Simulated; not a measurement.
# W(100) / 4.5 Å vacuum / W(100): how long must the leads be?

Aim: the cost and the error of short leads in a biased run of W(100) / 4.5 Å vacuum / W(100).

Method: plane-wave DFT, PBE, PAW files; density and current solved under bias between two reservoirs (Landauer), atoms on ideal sites.

## (1) The structure

The cell holds 22 atoms: 22 W. Cell: a = 3.165 Å, b = 3.165 Å, c = 50.148 Å, α = 90.0°, β = 90.0°, γ = 90.0°. It derives from W. Regions: left lead, 11 atoms (11 W); right lead, 11 atoms (11 W). Vacuum lies along c.

## (2) Leads of 15.8 Å

The density is solved on a 6×6 mesh with one point along the slab's normal, since vacuum closes the cell; the transmission takes a finer 14×14 mesh, because tunnelling weighs small parts of the zone. The current is taken at 300 K, and the energy step of 0.036 eV resolves that Fermi function; the density is filled with the wider smearing of 0.1 eV, which the coarser mesh needs. The outer part of each lead acts as a reservoir. Here each lead spans 15.8 Å between its outer planes; longer leads screen the junction better and cost more bands and plane waves.

The input, input.yaml:

```yaml
crystal:
  lattice:
    - [3.1648, 0.0, 0.0]
    - [0.0, 3.1648, 0.0]
    - [0.0, 0.0, 50.148]
  atoms:
    - { symbol: W, position: [0.0, 0.0, 0.139586823] }
    - { symbol: W, position: [0.5, 0.5, 0.1711414214] }
    - { symbol: W, position: [0.0, 0.0, 0.2026960198] }
    - { symbol: W, position: [0.5, 0.5, 0.2342506182] }
    - { symbol: W, position: [0.0, 0.0, 0.2658052166] }
    - { symbol: W, position: [0.5, 0.5, 0.2973598149] }
    - { symbol: W, position: [0.0, 0.0, 0.3289144133] }
    - { symbol: W, position: [0.5, 0.5, 0.3604690117] }
    - { symbol: W, position: [0.0, 0.0, 0.3920236101] }
    - { symbol: W, position: [0.5, 0.5, 0.4235782085] }
    - { symbol: W, position: [0.0, 0.0, 0.4551328069] }
    - { symbol: W, position: [0.0, 0.0, 0.5448671931] }
    - { symbol: W, position: [0.5, 0.5, 0.5764217915] }
    - { symbol: W, position: [0.0, 0.0, 0.6079763899] }
    - { symbol: W, position: [0.5, 0.5, 0.6395309883] }
    - { symbol: W, position: [0.0, 0.0, 0.6710855867] }
    - { symbol: W, position: [0.5, 0.5, 0.7026401851] }
    - { symbol: W, position: [0.0, 0.0, 0.7341947834] }
    - { symbol: W, position: [0.5, 0.5, 0.7657493818] }
    - { symbol: W, position: [0.0, 0.0, 0.7973039802] }
    - { symbol: W, position: [0.5, 0.5, 0.8288585786] }
    - { symbol: W, position: [0.0, 0.0, 0.860413177] }
kpoints:
  mp_grid: { grid: [6, 6, 1] }
hamiltonian:
  xc: pbe
scf:
  occupations: { method: fermi_dirac, width: 0.1 }
  max_iter: 80
output:
  current_voltage:
    leads: [[4, 6], [15, 17]]
    bias: [0.5]
    kmesh: [14, 14]
    de: 0.036
    electrode_ends: [10, 11]
  write_potential: true
  write_density: true
  volumetric_format: npy
```

Run with:

```
$ dft run input.yaml --threads 4 --pin off --max-ram 15360MiB --backend cpu --events-out ev --progress --plain --runs-dir out
```

Numbers of over 12 decimals in the logs are rounded to 6 here.

Output:

```text
Engine: dft, x86_64-unknown-linux-gnu
Pseudopotentials: kind: paw
Pseudopotential: W, paw, valence charge 14, recommended cutoff 420 eV (normal), W.paw
Functional definition: PBE
  parameter kappa = 0.804
  parameter beta = 0.066725
  exchange = pbe_x(kappa = kappa, mu = beta*pi^2/3)
  correlation = pbe_c(beta = beta)
Crystal: 22 atoms, lattice volume = 502.280 Å³
Basis set: ecut = 420 eV, 9895 PW (Γ)
Bands: 185, of which v1, the nominal top of the filled ones, is band 154 counted from 1 (153 counted from 0)
Symmetry: 16 space group operations
Space group: P4/mmm (ITA 123), of the structure as read, at distance tolerance 7.9e-5 Å
k-points: 10 of 36
Non-local potential: W, projectors of the file, l = 0: 3, l = 1: 2, l = 2: 2, l = 3: 1
PAW form: soft (Blöchl's): semilocal exchange-correlation on the pseudo side does not see the compensation charge
PAW one-centre angular grid: W, 590 points (default); XC on 64 Gauss nodes
Initial density: superposition of atomic densities (neutral atoms: chi_scale 0, normalization atom), corrected by the library's trained network
Initial wavefunctions: pseudopotential atomic-orbital guess
Functional: x = pbe(κ = 0.804, μ = 0.219515), c = pbe(β = 0.066725)
SCF iter   1: F=—  HF=-228456.168481 eV  |F-HF|=—  |Δ(HF+E_count)|=         —  Δρ=7.65e-3  dr2=6.62e0  ethr=1.77e-3  ⟨swp⟩=7.7  Hψ=7978  notcnv=0
preconditioner: auto → LDOS  [metal: Δε(μ)=0.011 eV  Ē_g=4.736 eV  σ=0.100 eV  W_gap=0.03  n_scr=140 (ndim 8)  ℏωp=19.0 eV  f_vac=0.234  D(μ)=16.45/eV (n_scr^D=130)  β→1.0]
SCF iter   2: F=—  HF=-228456.036865 eV  |F-HF|=—  |Δ(HF+E_count)|=   1.32e-1  Δρ=3.54e-3  dr2=1.95e-1  ethr=1.77e-3  ⟨swp⟩=2.3  Hψ=2378  notcnv=0
SCF iter   3: F=—  HF=-228456.028371 eV  |F-HF|=—  |Δ(HF+E_count)|=   8.49e-3  Δρ=2.30e-3  dr2=6.77e-2  ethr=6.32e-5  ⟨swp⟩=3.0  Hψ=3026  notcnv=0  defer=2
SCF iter   4: F=—  HF=-228456.020565 eV  |F-HF|=—  |Δ(HF+E_count)|=   7.81e-3  Δρ=3.86e-4  dr2=1.68e-3  ethr=2.20e-5  ⟨swp⟩=2.2  Hψ=2419  notcnv=0  defer=2
SCF iter   5: F=—  HF=-228456.020805 eV  |F-HF|=—  |Δ(HF+E_count)|=   2.40e-4  Δρ=1.83e-4  dr2=3.18e-4  ethr=5.44e-7  ⟨swp⟩=2.9  Hψ=2859  notcnv=0  defer=2
SCF iter   6: F=—  HF=-228456.020893 eV  |F-HF|=—  |Δ(HF+E_count)|=   8.75e-5  Δρ=5.76e-5  dr2=5.61e-5  ethr=1.03e-7  ⟨swp⟩=2.2  Hψ=2523  notcnv=0  defer=2
SCF iter   7: F=—  HF=-228456.021250 eV  |F-HF|=—  |Δ(HF+E_count)|=   3.58e-4  Δρ=1.94e-5  dr2=5.57e-6  ethr=1.82e-8  ⟨swp⟩=2.1  Hψ=2528  notcnv=0  defer=1
SCF iter   8: F=—  HF=-228456.021251 eV  |F-HF|=—  |Δ(HF+E_count)|=   4.19e-7  Δρ=5.38e-6  dr2=4.38e-7  ethr=1.81e-9  ⟨swp⟩=2.8  Hψ=2647  notcnv=0  defer=1
SCF iter   9: F=—  HF=-228456.021251 eV  |F-HF|=—  |Δ(HF+E_count)|=   7.15e-8  Δρ=2.59e-6  dr2=1.32e-7  ethr=3.25e-11  ⟨swp⟩=9.3  Hψ=5528  notcnv=0
SCF iter  10: F=-228456.021251 eV  HF=-228456.021251 eV  |F-HF|=1.40e-9  |Δ(HF+E_count)|=   2.13e-8  Δρ=9.90e-7  dr2=1.24e-8  ethr=3.25e-11  ⟨swp⟩=2.5  Hψ=3200  notcnv=0
SCF 1 converged in 10 iterations: F = -228456.021251 eV  dr2 = 1.24e-8
  greatest PAW one-centre occupation: 1.000 electrons in one spin orbital (limit 2), on the W atom at site 21 (counted from 0), in its partial waves of l = 0
bias +0 V, iteration  1: dr2 9.67e-3 eV, mean Fermi level 14.4540 eV
bias +0 V, iteration  2: dr2 5.09e-3 eV, mean Fermi level 14.4565 eV
bias +0 V, iteration  3: dr2 3.06e-4 eV, mean Fermi level 14.4570 eV
bias +0 V, iteration  4: dr2 1.40e-5 eV, mean Fermi level 14.4574 eV
bias +0 V, iteration  5: dr2 1.28e-6 eV, mean Fermi level 14.4578 eV
bias +0 V, iteration  6: dr2 2.26e-7 eV, mean Fermi level 14.4580 eV
bias +0 V, iteration  7: dr2 4.34e-8 eV, mean Fermi level 14.4581 eV
bias +0.5 V, iteration  1: dr2 1.42e2 eV, mean Fermi level 14.4644 eV
bias +0.5 V, iteration  2: dr2 1.18e1 eV, mean Fermi level 14.4584 eV
bias +0.5 V, iteration  3: dr2 4.42e-1 eV, mean Fermi level 14.4682 eV
bias +0.5 V, iteration  4: dr2 1.65e-2 eV, mean Fermi level 14.4660 eV
bias +0.5 V, iteration  5: dr2 2.80e-3 eV, mean Fermi level 14.4666 eV
bias +0.5 V, iteration  6: dr2 4.51e-4 eV, mean Fermi level 14.4668 eV
bias +0.5 V, iteration  7: dr2 4.66e-5 eV, mean Fermi level 14.4669 eV
bias +0.5 V, iteration  8: dr2 1.30e-5 eV, mean Fermi level 14.4670 eV
bias +0.5 V, iteration  9: dr2 4.06e-7 eV, mean Fermi level 14.4670 eV
bias +0.5 V, iteration 10: dr2 5.45e-8 eV, mean Fermi level 14.4670 eV
transmission: 116 of 1152 steps passed
transmission: 236 of 1152 steps passed
[...]
transmission: 1152 of 1152 steps passed
WARN: The output density's exchange-correlation potential varies sharply where the density is thin. Do not read a vacuum level from v_tot or v_xc, or from such a field of the output density. On a cell that repeats whose density bears no net charge and no dipole along the vacuum's axis use v_es (v_loc + v_h of the components); under efield.dipole_correction with no amplitude use v_es + v_field, which holds any externa [...]
SCF converged after 10 iterations
Free energy (F): -228456.021251 eV
Harris-Foulkes:  -228456.021251 eV  (|F-HF|=1.40e-9)
Internal energy: -228455.470079 eV  (E = F + TS)
E sigma→0 (E₀):  -228455.745665 eV
Entropy (-TS):   -0.551171 eV (-25.053 meV/atom)
Fermi energy:    14.453870 eV
--- Per-component energies (eV) ---
  E_band       = -4255.938695
  E_kinetic    = 9876.703510
  E_local      = -374464.263963  (includes V_loc(G=0)·N_el)
  E_nonlocal   = 19.642071
  E_hartree    = 184147.720926
  E_xc         = -5858.055991
  E_vxc        = -5234.123300  (∫ρ·V_xc dr)
  E_paw        = -188375.005946  (= ΣΔE_a)
  E_vpaw       = -2749.369944  (= ΣTr[D̂ρ^β])
  E_aug_tail   = -0.001290  (compensation charges beyond the density's cutoff)
  E_ewald      = 146197.790604
  E_smearing   = -0.551171  (= −TS)
  E_closure    = 0.000000  (closes the sum)
  Σ components = -228456.021251   (vs F -228456.021251, Δ=0.00e0)
--- Band table (eV; the first three rows and the last of 10) ---
  k-point 0: bands = [... 150 lower, 13.9645, 14.0621, 14.0621, 14.1588, 14.1591, 14.2921, 14.2921, 14.2982, ... 27 higher]
  k-point 1: bands = [... 150 lower, 14.3756, 14.4565, 14.4572, 14.4654, 14.4709, 14.5839, 14.5839, 14.7826, ... 27 higher]
  k-point 2: bands = [... 150 lower, 13.9404, 13.9412, 14.2707, 14.2734, 14.3672, 14.4075, 14.7648, 14.7783, ... 27 higher]
  k-point 9: bands = [... 150 lower, 16.0212, 16.3570, 16.3570, 16.4214, 16.4214, 16.5915, 16.5915, 16.5944, ... 27 higher]
--- Current–voltage curve ---
  leads      : [4, 6] from 7.00 to 22.82 and [15, 17] from 27.32 to 43.15 Å, reservoirs outside 16.82 and 33.32
  electrodes : end at 22.82 and 27.32 Å
  density    : 294 bands, filled at a thermal energy of 1.000e-1 eV; current at 300 K
  bias (V)   current (A)   every other point   every other energy   edges, levels   drop (V)   electrons moved   misfit (meV)   iterations
        +0      0.0000e0            0.0000e0             0.0000e0        0.0000e0     +0.000            0.00e0          240.1   7
      +0.5     5.4911e-6           3.9377e-6            5.5078e-6       3.2585e-7     +0.419           2.55e-3          260.9   10
  At 0 V the conductance is 1.3810e-5 S, 1.3788e14 S/m².
```

It took 3.8 min on 4 threads of Intel Xeon 6975P-C (Granite Rapids), shared host; peak memory 4.3 GiB.

The column dr2 measures how far the density is from self-consistency, as an energy; F and HF (Harris–Foulkes) agree once it is small.

The run finished; it serves as a test, and its numbers are not taken as the result.

## (3) Leads of 22.1 Å

Here each lead spans 22.1 Å between its outer planes; longer leads screen the junction better and cost more bands and plane waves.

System of this step: W(100) / 4.5 Å vacuum / W(100). The cell holds 30 atoms: 30 W. Cell: a = 3.165 Å, b = 3.165 Å, c = 62.807 Å, α = 90.0°, β = 90.0°, γ = 90.0°. It derives from W. Regions: left lead, 15 atoms (15 W); right lead, 15 atoms (15 W). Vacuum lies along c.

The input, input.yaml:

```yaml
crystal:
  lattice:
    - [3.1648, 0.0, 0.0]
    - [0.0, 3.1648, 0.0]
    - [0.0, 0.0, 62.8072]
  atoms:
    - { symbol: W, position: [0.0, 0.0, 0.1114521902] }
    - { symbol: W, position: [0.5, 0.5, 0.1366467539] }
    - { symbol: W, position: [0.0, 0.0, 0.1618413176] }
    - { symbol: W, position: [0.5, 0.5, 0.1870358812] }
    - { symbol: W, position: [0.0, 0.0, 0.2122304449] }
    - { symbol: W, position: [0.5, 0.5, 0.2374250086] }
    - { symbol: W, position: [0.0, 0.0, 0.2626195723] }
    - { symbol: W, position: [0.5, 0.5, 0.287814136] }
    - { symbol: W, position: [0.0, 0.0, 0.3130086996] }
    - { symbol: W, position: [0.5, 0.5, 0.3382032633] }
    - { symbol: W, position: [0.0, 0.0, 0.363397827] }
    - { symbol: W, position: [0.5, 0.5, 0.3885923907] }
    - { symbol: W, position: [0.0, 0.0, 0.4137869544] }
    - { symbol: W, position: [0.5, 0.5, 0.438981518] }
    - { symbol: W, position: [0.0, 0.0, 0.4641760817] }
    - { symbol: W, position: [0.0, 0.0, 0.5358239183] }
    - { symbol: W, position: [0.5, 0.5, 0.561018482] }
    - { symbol: W, position: [0.0, 0.0, 0.5862130456] }
    - { symbol: W, position: [0.5, 0.5, 0.6114076093] }
    - { symbol: W, position: [0.0, 0.0, 0.636602173] }
    - { symbol: W, position: [0.5, 0.5, 0.6617967367] }
    - { symbol: W, position: [0.0, 0.0, 0.6869913004] }
    - { symbol: W, position: [0.5, 0.5, 0.712185864] }
    - { symbol: W, position: [0.0, 0.0, 0.7373804277] }
    - { symbol: W, position: [0.5, 0.5, 0.7625749914] }
    - { symbol: W, position: [0.0, 0.0, 0.7877695551] }
    - { symbol: W, position: [0.5, 0.5, 0.8129641188] }
    - { symbol: W, position: [0.0, 0.0, 0.8381586824] }
    - { symbol: W, position: [0.5, 0.5, 0.8633532461] }
    - { symbol: W, position: [0.0, 0.0, 0.8885478098] }
kpoints:
  mp_grid: { grid: [6, 6, 1] }
hamiltonian:
  xc: pbe
scf:
  occupations: { method: fermi_dirac, width: 0.1 }
  max_iter: 80
output:
  current_voltage:
    leads: [[6, 8], [21, 23]]
    bias: [0.5]
    kmesh: [14, 14]
    de: 0.036
    electrode_ends: [14, 15]
  write_potential: true
  write_density: true
  volumetric_format: npy
```

Output:

```text
[...]
Crystal: 30 atoms, lattice volume = 629.074 Å³
Basis set: ecut = 420 eV, 12401 PW (Γ)
Bands: 252, of which v1, the nominal top of the filled ones, is band 210 counted from 1 (209 counted from 0)
Symmetry: 16 space group operations
[...]
k-points: 10 of 36
[...]
SCF iter   1: F=—  HF=-311534.948930 eV  |F-HF|=—  |Δ(HF+E_count)|=         —  Δρ=8.46e-3  dr2=2.45e1  ethr=1.77e-3  ⟨swp⟩=7.5  Hψ=11094  notcnv=0
[...]
SCF iter  10: F=-311534.674247 eV  HF=-311534.674247 eV  |F-HF|=2.08e-8  |Δ(HF+E_count)|=   2.40e-8  Δρ=1.27e-6  dr2=3.95e-8  ethr=2.38e-11  ⟨swp⟩=9.2  Hψ=6548  notcnv=0
SCF 1 converged in 10 iterations: F = -311534.674247 eV  dr2 = 3.95e-8
[...]
bias +0 V, iteration  1: dr2 2.27e-2 eV, mean Fermi level 16.1135 eV
bias +0 V, iteration  2: dr2 1.76e-3 eV, mean Fermi level 16.1152 eV
bias +0 V, iteration  3: dr2 2.97e-4 eV, mean Fermi level 16.1153 eV
bias +0 V, iteration  4: dr2 1.98e-5 eV, mean Fermi level 16.1156 eV
bias +0 V, iteration  5: dr2 2.22e-6 eV, mean Fermi level 16.1158 eV
bias +0 V, iteration  6: dr2 3.61e-7 eV, mean Fermi level 16.1160 eV
bias +0 V, iteration  7: dr2 6.90e-8 eV, mean Fermi level 16.1160 eV
bias +0.5 V, iteration  1: dr2 2.56e2 eV, mean Fermi level 16.1119 eV
bias +0.5 V, iteration  2: dr2 1.72e1 eV, mean Fermi level 16.1134 eV
bias +0.5 V, iteration  3: dr2 2.29e0 eV, mean Fermi level 16.1231 eV
bias +0.5 V, iteration  4: dr2 1.11e-1 eV, mean Fermi level 16.1216 eV
bias +0.5 V, iteration  5: dr2 1.15e-2 eV, mean Fermi level 16.1219 eV
bias +0.5 V, iteration  6: dr2 2.82e-3 eV, mean Fermi level 16.1219 eV
bias +0.5 V, iteration  7: dr2 1.91e-4 eV, mean Fermi level 16.1219 eV
bias +0.5 V, iteration  8: dr2 2.04e-5 eV, mean Fermi level 16.1219 eV
bias +0.5 V, iteration  9: dr2 5.12e-6 eV, mean Fermi level 16.1220 eV
bias +0.5 V, iteration 10: dr2 4.64e-7 eV, mean Fermi level 16.1220 eV
bias +0.5 V, iteration 11: dr2 5.44e-8 eV, mean Fermi level 16.1220 eV
transmission: 148 of 1476 steps passed
transmission: 299 of 1476 steps passed
[...]
transmission: 1476 of 1476 steps passed
[...]
SCF converged after 10 iterations
Free energy (F): -311534.674247 eV
[...]
Internal energy: -311534.018571 eV  (E = F + TS)
E sigma→0 (E₀):  -311534.346409 eV
Entropy (-TS):   -0.655676 eV (-21.856 meV/atom)
Fermi energy:    16.115635 eV
[...]
--- Band table (eV; the first three rows and the last of 10) ---
  k-point 0: bands = [... 206 lower, 15.6636, 15.8086, 15.8113, 15.8232, 15.8234, 15.8511, 15.8511, 15.8555, ... 38 higher]
  k-point 1: bands = [... 206 lower, 16.0369, 16.2158, 16.2205, 16.2383, 16.2383, 16.2385, 16.2387, 16.3784, ... 38 higher]
  k-point 2: bands = [... 206 lower, 15.8181, 15.8279, 15.8291, 15.8472, 16.1122, 16.1147, 16.2756, 16.2820, ... 38 higher]
  k-point 9: bands = [... 206 lower, 17.6828, 18.0184, 18.0184, 18.0864, 18.0864, 18.2562, 18.2564, 18.2564, ... 38 higher]
--- Current–voltage curve ---
[...]
electrodes : end at 29.15 and 33.65 Å
  density    : 386 bands, filled at a thermal energy of 1.000e-1 eV; current at 300 K
[...]
At 0 V the conductance is 1.3233e-5 S, 1.3212e14 S/m².
```

Elapsed: 5.9 min, on 4 threads; peak memory 6.6 GiB.

Numbers from this step:

```
free energy                               : -311534.6742 eV
energy at zero smearing                   : -311534.3464 eV
Fermi energy                              : 16.12 eV
conductance at 0 V                        : 1.32e14 S/m²
conductance at 0 V per cell               : 0.1708 G₀
current at 0.5 V                          : 5.53e-6 A
voltage drop at 0.5 V                     : 0.4390 V
cell area                                 : 10.02 Å²
I/V at the lowest positive bias, per cell : 0.1427 G₀
```

Cell area 10.016 Å². The current through one cell, I by bias:

| bias (V) | current through one cell, I (μA) |
| --- | --- |
| 0.000 | 0 |
| 0.500 | 5.53 |

Curves for up to five of the biases; the window between the two Fermi levels is ±V/2. Transmission per spin, zone mean against energy, zero at the mean Fermi level; read off at these points:

```
energy (eV)    0 V   0.5 V
     -0.540      -  0.0823
     -0.504      -   0.138
     -0.468      -   0.153
     -0.432      -   0.150
     -0.396      -   0.142
     -0.360      -   0.125
     -0.324      -   0.120
     -0.288  0.187   0.106
     -0.252  0.197  0.0897
     -0.216  0.193  0.0961
     -0.180  0.190   0.138
     -0.144  0.188   0.151
     -0.108  0.187   0.155
     -0.072  0.184   0.155
     -0.036  0.179   0.158
      0.000  0.161   0.164
      0.036  0.164   0.170
      0.072  0.196   0.173
      0.108  0.206   0.165
      0.144  0.268   0.138
      0.180  0.262   0.124
      0.216  0.280   0.115
      0.252  0.254   0.114
      0.288  0.265   0.116
      0.324      -   0.125
      0.360      -   0.158
      0.396      -   0.213
      0.432      -   0.226
      0.468      -   0.241
      0.504      -   0.239
      0.540      -   0.213
```

Open channels of the leads at 0 V, zone mean against energy, zero at the Fermi level:

| energy (eV) | channels left | channels right |
| --- | --- | --- |
| -0.288 | 1.23 | 1.23 |
| -0.252 | 1.23 | 1.23 |
| -0.216 | 1.21 | 1.21 |
| -0.180 | 1.21 | 1.21 |
| -0.144 | 1.23 | 1.23 |
| -0.108 | 1.23 | 1.23 |
| -0.072 | 1.19 | 1.19 |
| -0.036 | 1.19 | 1.19 |
| 0.000 | 1.23 | 1.23 |
| 0.036 | 1.28 | 1.28 |
| 0.072 | 1.23 | 1.23 |
| 0.108 | 1.28 | 1.28 |
| 0.144 | 1.52 | 1.52 |
| 0.180 | 1.64 | 1.64 |
| 0.216 | 1.56 | 1.56 |
| 0.252 | 1.64 | 1.64 |
| 0.288 | 1.64 | 1.64 |

Hartree potential energy less that at 0 V, planar mean, 0.5 V against z:

| z (Å) | Hartree potential energy less that at 0 V, planar mean, 0.5 V (eV) |
| --- | --- |
| 2 | 0.110 |
| 4 | 0.208 |
| 6 | 0.260 |
| 8 | 0.256 |
| 10 | 0.256 |
| 12 | 0.252 |
| 14 | 0.250 |
| 16 | 0.244 |
| 18 | 0.240 |
| 20 | 0.232 |
| 22 | 0.230 |
| 24 | 0.205 |
| 26 | 0.184 |
| 28 | 0.150 |
| 30 | 0.0676 |
| 32 | -0.135 |
| 34 | -0.174 |
| 36 | -0.183 |
| 38 | -0.203 |
| 40 | -0.205 |
| 42 | -0.213 |
| 44 | -0.218 |
| 46 | -0.226 |
| 48 | -0.232 |
| 50 | -0.238 |
| 52 | -0.243 |
| 54 | -0.244 |
| 56 | -0.244 |
| 58 | -0.225 |
| 60 | -0.133 |
| 62 | -0.0317 |

The biased cycles converged, and the potential of a lead differs from one period to the next by at most 78 meV, more than the few hundredths of an eV wanted.

[end of part 1 of 2]

[Logs are printed without paths, hosts, clocks, repeated set-up lines and the standing remarks that a program may print on its own settings, such as how far it seeks lower states.]

[Hosts, paths, dates, database ids (printed as entryN), source tags and the programs' standing remarks are cut or masked in the printed files.]
